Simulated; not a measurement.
# What other settings do to the phonons of BiAs (model cell, started as CsCl type)

Which inputs matter for the phonons of BiAs (model cell, started as CsCl type), and which break the run?

Calculated with an electronic-structure code; DFT PBEsol, scalar-relativistic, plane waves, PAW.

Report form: the programs' logs are mostly left out.

The structure was built from a prototype and need not be the compound's stable phase.

**1. The starting structure**

It takes space group Pm-3m (No. 221, cubic). Conventional cell: a = 3.629 Å, b = 3.629 Å, c = 3.629 Å, α = 90.00°, β = 90.00°, γ = 90.00°. Bi has 8 As at 3.14 Å nearest. As has 8 Bi at 3.14 Å nearest. Farther neighbours are not listed.

**2. Zone-centre response**

The cell comes from relaxations at this level that are not shown. The zone centre comes first: it holds the modes that light can see, as far as symmetry allows. No field response is asked, since the mesh shows no gap.

File input.yaml:

```yaml
crystal:
  lattice:
    - [3.6289249598, 0.0, 0.0]
    - [0.0, 3.6289249598, 0.0]
    - [0.0, 0.0, 3.6289249598]
  atoms:
    - { symbol: Bi, position: [0.0, 0.0, 0.0] }
    - { symbol: As, position: [0.5, 0.5, 0.5] }
kpoints:
  mp_grid: { grid: [12, 12, 12] }
hamiltonian:
  xc: pbesol
scf:
  occupations: { method: methfessel_paxton, width: 0.15 }
output:
  eigenvalues: true
phonons:
  method: dfpt
```

On the command line:

```console
$ dft run input.yaml --threads 4 --pin off --max-ram 7168MiB --backend cpu --events-out ev --progress --plain --runs-dir out
```

The job ended after 12 s (4 threads of Arm Neoverse V2, shared host; peak memory 0.82 GiB).

Numbers from this step:

```
volume per atom                                         : 23.89 Å³
gap on the k-mesh                                       : 0 eV
sum-rule residual before enforcement                    : 7.97e-5 eV/Å²
point group                                             : m-3m
highest optical mode at the zone centre (no LO-TO term) : -10.99 cm⁻¹
lowest optical zone-centre mode                         : -10.99 cm⁻¹
```

Patterns of degenerate modes are one choice out of their space. Modes at Γ, with each element's share of the kinetic energy (negative means imaginary):

```csv
mode,frequency (cm⁻¹),symmetry,Bi %,As %
1,-11.0,T1u,26,74
2,-11.0,T1u,26,74
3,-11.0,T1u,26,74
4,0.0,acoustic,74,26
5,0.0,acoustic,74,26
6,0.0,acoustic,74,26
```

Before it was imposed, the acoustic sum rule was missed by 8.0e-5 eV/Å². Small misses are needed for a sound result but don't prove that mesh and cutoff are converged. The lowest optical mode is imaginary, 11.0i cm⁻¹, so the energy falls along it.

**3. Phonons on a q mesh**

Stability and thermal properties need the whole zone. Linear response on a 4×4×4 q mesh gives force constants as far as a supercell of that size would.

input.yaml, as its differences from that of step 2:

```diff
@@ -18 +18,8 @@
   method: dfpt
+  qmesh: [4, 4, 4]
+  temperatures: { t_max: 1000, t_step: 50 }
+  qpath:
+    path:
+      - [[0.0, 0.0, 0.0], [0.0, 0.5, 0.0], [0.5, 0.5, 0.0], [0.0, 0.0, 0.0], [0.5, 0.5, 0.5], [0.0, 0.5, 0.0]]
+      - [[0.5, 0.5, 0.5], [0.5, 0.5, 0.0]]
+    npoints: 10
```

Elapsed: 6.1 min, on 4 threads; peak memory 2.4 GiB.

Numbers from this step:

- sum-rule residual before enforcement: 9.03e-5 eV/Å²
- lowest frequency on the path: -81.60 cm⁻¹
- highest frequency on the path or at a solved wavevector: 118.4 cm⁻¹
- lowest mode on the q mesh (acoustic modes at Γ apart): -81.6 cm⁻¹

Frequencies (cm⁻¹) solved at each irreducible wavevector; negative means imaginary. Frequencies by wavevector, by row:

```csv
q in reciprocal lattice units,star,mode 1,mode 2,mode 3,mode 4,mode 5,mode 6
0 0 0,1,-11,-11,-11,0,0,0
0 0 0.25,6,25.9,25.9,43.9,43.9,54.1,73.9
0 0 -0.5,3,32.5,32.5,56.3,56.3,79.7,110.2
0 0.25 0.25,12,-39.6,28.7,31.5,40.3,48.8,97
0 0.25 -0.5,12,-59.5,-24.6,45.4,55.5,76.7,94.1
0 -0.5 -0.5,3,-81.6,-47.3,44.5,44.5,78.4,78.4
0.25 0.25 0.25,8,35.1,48.8,48.8,62.5,74.8,74.8
0.25 0.25 -0.5,12,24,30.2,59.9,71.5,88.8,94.2
0.25 -0.5 -0.5,6,44.7,61.4,61.4,73,78.2,78.2
-0.5 -0.5 -0.5,1,79.1,79.1,79.1,118.4,118.4,118.4
```

Symmetry leaves 10 wavevectors to solve. The lowest mode among them, the acoustic zeros apart, lies at q = (0, -0.5, -0.5) and is imaginary, 81.6i cm⁻¹, so the energy falls along it.

**4. Test: finite displacements in a 5×5×5 supercell**

The change under test: finite displacements in a 5×5×5 supercell. Against the base run the input also has a cap on SCF iterations.

input.yaml, as its differences from that of step 3:

```diff
@@ -14,2 +14,3 @@
   occupations: { method: methfessel_paxton, width: 0.15 }
+  max_iter: 70
 output:
@@ -17,4 +18,4 @@
 phonons:
-  method: dfpt
-  qmesh: [4, 4, 4]
+  method: fd
+  supercell: [5, 5, 5]
   temperatures: { t_max: 1000, t_step: 50 }
```

Elapsed: 0.01 s, on 4 threads; peak memory 0.13 GiB.

The program refused the input before any cycle.

The program's message: “Error: 3 input errors — fix all and re-run
  1. invalid value for `phonons.supercell`: axis 0: the count 5 must divide kpoints.mp_grid.grid dimension 12 — the displaced supercells solve the k-mesh fol …”

The fault put into the input: a supercell that doesn't divide the k mesh.

**5. Test: coarser exchange-correlation grid**

The change under test: coarser exchange-correlation grid. A coarse grid for exchange and correlation breaks translation symmetry slightly, which shows in the acoustic modes. Against the base run the input also has a 2×2×2 q mesh.

input.yaml, as its differences from that of step 4:

```diff
@@ -14,3 +14,2 @@
   occupations: { method: methfessel_paxton, width: 0.15 }
-  max_iter: 70
 output:
@@ -18,4 +17,4 @@
 phonons:
-  method: fd
-  supercell: [5, 5, 5]
+  method: dfpt
+  qmesh: [2, 2, 2]
   temperatures: { t_max: 1000, t_step: 50 }
@@ -26 +25,3 @@
     npoints: 10
+basis:
+  xc_grid: 1
```

Run time: 60 s. Hardware: 4 threads; peak memory 1.1 GiB.

The run was cut off at the time limit after its SCF cycle had converged; no result of it is taken.

The program's message: “Warning: RAYON”

**6. Test: a typed displacement of 0.01 Å**

The change under test: a typed displacement of 0.01 Å. A short step drowns in force noise and a long one picks up anharmonic terms. Against the base run the input also has finite displacements, to which this key belongs, in place of linear response, in a 2×2×2 supercell.

input.yaml, as its differences from that of step 5:

```diff
@@ -17,4 +17,4 @@
 phonons:
-  method: dfpt
-  qmesh: [2, 2, 2]
+  method: fd
+  supercell: [2, 2, 2]
   temperatures: { t_max: 1000, t_step: 50 }
@@ -25,3 +25,2 @@
     npoints: 10
-basis:
-  xc_grid: 1
+  amplitude: 0.01
```

Wall time 71 s (4 threads); peak memory 2.3 GiB.

The run was cut off at the time limit after its SCF cycle had converged; no result of it is taken.

The program's message: “Warning: RAYON”

**7. What came out**

* highest optical mode at the zone centre (no LO-TO term), base: -11.0 cm⁻¹
* lowest optical zone-centre mode, base: -11.0 cm⁻¹

What this shows: With finite displacements in a 5×5×5 supercell the run was refused at the start: a supercell that doesn't divide the k mesh. With coarser exchange-correlation grid the run was stopped at its time limit after 60 s, which says nothing on the setting. With a typed displacement of 0.01 Å the run was stopped at its time limit after 71 s, which says nothing on the setting. The base run itself has imaginary modes: it ran to its end, but the structure is not a minimum. With no gap, or one that is small against the smearing, the frequencies hang on the k mesh and the smearing, most of all near Kohn anomalies. Spin-orbit coupling is left out, which can matter for the heavy elements here. The starting cell was built on a prototype and not taken from a measurement, so the phase need not exist. These are harmonic frequencies at zero temperature: anharmonic shifts, linewidths and thermal expansion are left out.

[Logs are printed without paths, hosts, clocks, repeated set-up lines and the standing remarks that a program may print on its own settings, such as how far it seeks lower states.]

[Hosts, paths, dates, database ids (printed as entryN), source tags and the programs' standing remarks are cut or masked in the printed files.]
